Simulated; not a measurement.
# YAs (honeycomb monolayer): band gap by G0W0 on PBE, part 2 of 2

How far does one-shot GW move the PBE gap of YAs (honeycomb monolayer)?

PBE, then G0W0 on it, plane waves, PAW. Known limits of the many-body steps: not at the basis limit; coarse mesh for a sheet; no spin-orbit coupling.

So far. Step 2 (Bands along the symmetry lines): The gap is indirect, with the least direct gap 0.24 eV higher. Step 3 (G0W0 on the 6×6×1 mesh): The gap on the mesh goes from 1.67 eV to 3.05 eV, a correction of +1.38 eV. Between the two edge states, bare exchange in place of the xc potential would open the gap by 5.94 eV, and correlation takes back 4.57 eV.

## 3. G0W0 on the 6×6×1 mesh (continued)

Level of this step: G0W0 on PBE, plane waves, PAW.

Limits: finite bands, cutoff and mesh; coarse mesh for a sheet; no spin-orbit coupling. v1 is the top filled band, c1 the lowest empty one. The levels before and after the correction (eV, zero at the valence-band top of each column):

```csv
,conduction bottom,valence top
Kohn-Sham,1.67,0.00
G0W0,3.05,0.00
```

|  | level | occupation | energy (eV) |
| --- | --- | --- | --- |
| Kohn-Sham | Γ v2 | 2 | -1.029 |
| Kohn-Sham | Γ v1 | 2 | -0.237 |
| Kohn-Sham | Γ c1 | 0 | 1.668 |
| Kohn-Sham | Γ c2 | 0 | 2.985 |
| Kohn-Sham | (0 -0.5 0) v2 | 2 | -0.379 |
| Kohn-Sham | (0 -0.5 0) v1 | 2 | 0.000 |
| Kohn-Sham | (0 -0.5 0) c1 | 0 | 2.440 |
| Kohn-Sham | (0 -0.5 0) c2 | 0 | 2.556 |
| G0W0 | Γ v2 | 2 | -1.000 |
| G0W0 | Γ v1 | 2 | -0.486 |
| G0W0 | Γ c1 | 0 | 3.045 |
| G0W0 | Γ c2 | 0 | 4.719 |
| G0W0 | (0 -0.5 0) v2 | 2 | -0.481 |
| G0W0 | (0 -0.5 0) v1 | 2 | 0.000 |
| G0W0 | (0 -0.5 0) c1 | 0 | 3.954 |
| G0W0 | (0 -0.5 0) c2 | 0 | 4.225 |

The parts of the quasiparticle energy at the two band edges (eV; QP = start + Σx + Σc − Vxc):

| run | edge | start | Σx | Σc | Vxc | Z | QP |
| --- | --- | --- | --- | --- | --- | --- | --- |
| G0W0 | valence top | -4.50 | -16.01 | 1.26 | -13.95 | 0.73 | -5.29 |
| G0W0 | conduction bottom | -2.83 | -3.75 | -3.30 | -7.64 | 0.76 | -2.24 |

## 4. Spin-orbit coupling

Spin-orbit coupling can split or shift the edges; a non-collinear run measures by how much.

This step: DFT, PBE with spin-orbit coupling, plane waves, PAW.

Input file input.yaml:

```yaml
crystal:
  lattice:
    - [4.6985374882, 0.0, 0.0]
    - [-2.3492687441, 4.0690528254, 0.0]
    - [0.0, 0.0, 23.2]
  atoms:
    - { symbol: "Y", position: [0.3333333333, 0.6666666667, 0.4999703186] }
    - { symbol: As, position: [0.6666666667, 0.3333333333, 0.5000296814] }
  periodic: [true, true, false]
kpoints:
  mp_grid: { grid: [6, 6, 1] }
  band_path:
    path:
      - [0, 0, 0]
      - [0.5, 0, 0]
      - [0.3333333333333, 0.3333333333333, 0]
      - [0, 0, 0]
    npoints: 10
hamiltonian:
  xc: pbe
scf:
  occupations: { method: fixed }
  n_extra_bands: 8
magnetization:
  noncollinear: true
  spin_orbit: true
output:
  eigenvalues: true
  write_density: true
  write_potential: true
  elf: true
  volumetric_format: npy
```

Launch:

```
> dft run input.yaml --threads 8 --pin off --max-ram 13824MiB --backend cpu --events-out ev --progress --plain --runs-dir out
```

Numbers of over 12 decimals in the logs are rounded to 6 here.

The program printed:

```text
[...]
non-collinear run that drives no moment, with spin-orbit: no starting moment large enough to seed its density (crystal.atoms[].spin), no starting occupations that ask for one, no magnetisation constraint and no magnetic field, so the semilocal B_xc is pinned to zero
Crystal: 2 atoms, lattice volume = 443.551 Å³
Basis set: ecut = 420 eV, 8675 PW (Γ)
Bands: 34, of which v1, the nominal top of the filled ones, is band 26 counted from 1 (25 counted from 0)
Symmetry: 6 space group operations + 6 with time reversal
[...]
k-points: 7 of 36 (time reversal used)
Projection manifold: j_resolved (fully-relativistic pseudo-atomic orbitals)
[...]
SCF iter   1: F=—  HF=-8707.854266 eV  |F-HF|=—  |Δ(HF+E_count)|=         —  Δρ=1.88e-2  dr2=4.60e0  dr2_m=0.00e0 (ungated)  ethr=3.10e-3  |M|=0.00e0 ∫|m|=0.00e0 μB  |m|>n=0.0e0 m-floor=0.0e0 τ_xc=0.0e0  β_m=0.30  ⟨swp⟩=6.4  Hψ=1106  notcnv=0  defer=22
[...]
spin=Noncollinear: Resta preconditioning applied to the charge; magnetization (m_x, m_y, m_z) channels mix plain (no charge-response kernel on spin).
SCF iter   2: F=—  HF=-8706.684966 eV  |F-HF|=—  |Δ(HF+E_count)|=    1.17e0  Δρ=9.55e-3  dr2=1.02e0  dr2_m=0.00e0 (ungated)  ethr=3.10e-3  |M|=0.00e0 ∫|m|=0.00e0 μB  |m|>n=0.0e0 m-floor=0.0e0 τ_xc=0.0e0  β_m=0.41  ⟨swp⟩=4.6  Hψ=527  notcnv=0  defer=26
[...]
SCF iter   9: F=-8706.421791 eV  HF=-8706.421791 eV  |F-HF|=2.24e-8  |Δ(HF+E_count)|=   9.13e-7  Δρ=2.23e-6  dr2=5.01e-8  dr2_m=0.00e0 (ungated)  ethr=3.85e-10  |M|=0.00e0 ∫|m|=0.00e0 μB  |m|>n=0.0e0 m-floor=0.0e0 τ_xc=0.0e0  ⟨swp⟩=21.3  Hψ=2014  notcnv=0
SCF 1 converged in 9 iterations: F = -8706.421791 eV  dr2 = 5.01e-8
[...]
SCF converged after 9 iterations
Magnetization: |M| = 0.0000 μB,  M = (+0.0000, +0.0000, +0.0000) μB
Absolute magnetization: 0.0000 μB (∫|m|)
  site 0: m = (+0.0000, +0.0000, +0.0000) μB, |m| = 0.0000 μB  (R = 1.12 Å)
  site 1: m = (+0.0000, +0.0000, +0.0000) μB, |m| = 0.0000 μB  (R = 1.12 Å)
Free energy (F): -8706.421791 eV
[...]
Internal energy: -8706.421791 eV  (E = F + TS)
E sigma→0 (E₀):  -8706.421791 eV
Fermi energy:    -4.492361 eV
[...]
--- Band table (eV; the first three rows and the last of 7) ---
  k-point 0: bands = [... 22 lower, -5.4713, -5.4713, -4.7308, -4.7308, -2.8296, -2.8296, -1.5311 (-1.5310°), -1.5311 (-1.5310°), ... 4 higher]
  k-point 1: bands = [... 22 lower, -5.3209, -5.3209, -4.7718, -4.7718, -2.6279, -2.6278, -1.5917 (-1.5917°), -1.5917 (-1.5916°), ... 4 higher]
  k-point 2: bands = [... 22 lower, -4.8855, -4.8854, -4.7846, -4.7846, -2.2546, -2.2546, -1.7378, -1.7378, ... 4 higher]
  k-point 6: bands = [... 22 lower, -4.9444, -4.8533, -4.8366, -4.7751, -2.5070, -2.4331, -2.4228, -2.3951, ... 4 higher]
  ° read free of the cell's end (the report's vacuum.weakly_bound_levels)
```

Wall time 14 s (8 threads of Arm Neoverse V1, shared host); peak memory 1.9 GiB.

This step gave:

```
filled bands                    : 26
gap                             : 1.663 eV
valence top at                  : M
conduction bottom at            : Γ
least direct gap                : 1.901 eV
cell height                     : 23.2 Å
thickness between outer atoms   : 0.001377 Å
ionisation potential (top face) : 4.495 eV
electron affinity (top face)    : 2.832 eV
```

The gap is that of PBE.

With spin-orbit coupling the PBE gap goes from 1.668 eV to 1.663 eV, a change of −0.005 eV, read at the same corners and edge points and on the mesh. Added to the G0W0 gap, 3.045 eV, it gives 3.041 eV.

## 5. Summary of results

| Item | Value |
| --- | --- |
| PBE gap | 1.67 eV, indirect |
| G0W0 gap on the mesh | 3.05 eV, from k = (0.000, -0.500, 0.000) to k = Γ |
| with the spin-orbit change | 3.04 eV |
| GW settings | 6×6×1 mesh, 589 empty bands, screening to 70 eV |
| known limits | not at the basis limit; coarse mesh for a sheet |

G0W0 changes the gap by +1.38 eV, from 1.67 eV to 3.05 eV on the mesh: the valence edge shifts by −0.79 eV and the conduction edge by +0.59 eV on the run's own scale; in a sheet such absolute shifts are far from their band limit. Z is 0.73 and 0.76 at the edges, as usual for well-defined quasiparticles. The GW step took 4.4 min, about 116 times the 2.3 s of the PBE step. The run is at finite bands, cutoff and mesh; with a second rung (602 bands and 70 eV gave 3.05 eV, 1096 bands and 105 eV 3.16 eV), a line in one over the bands estimates the limit at 3.30 eV on this mesh. The mesh in the plane is coarse for a sheet; gap and any exciton binding can still move on denser ones.

[Paths, hosts, dates, memory and timing lines, banners, echoed tables and standing remarks are left out of the program output.]

[Logs are printed without paths, hosts, clocks, repeated set-up lines and the standing remarks that a program may print on its own settings, such as how far it seeks lower states.]

[Runs of the session that timed out or met a known fault of the program may be left out.]

[Cells called generated may have been cut or substituted from an entry of the Crystallography Open Database or the Materials Project.]

[Hosts, paths, dates, database ids (printed as entryN), source tags and the programs' standing remarks are cut or masked in the printed files.]
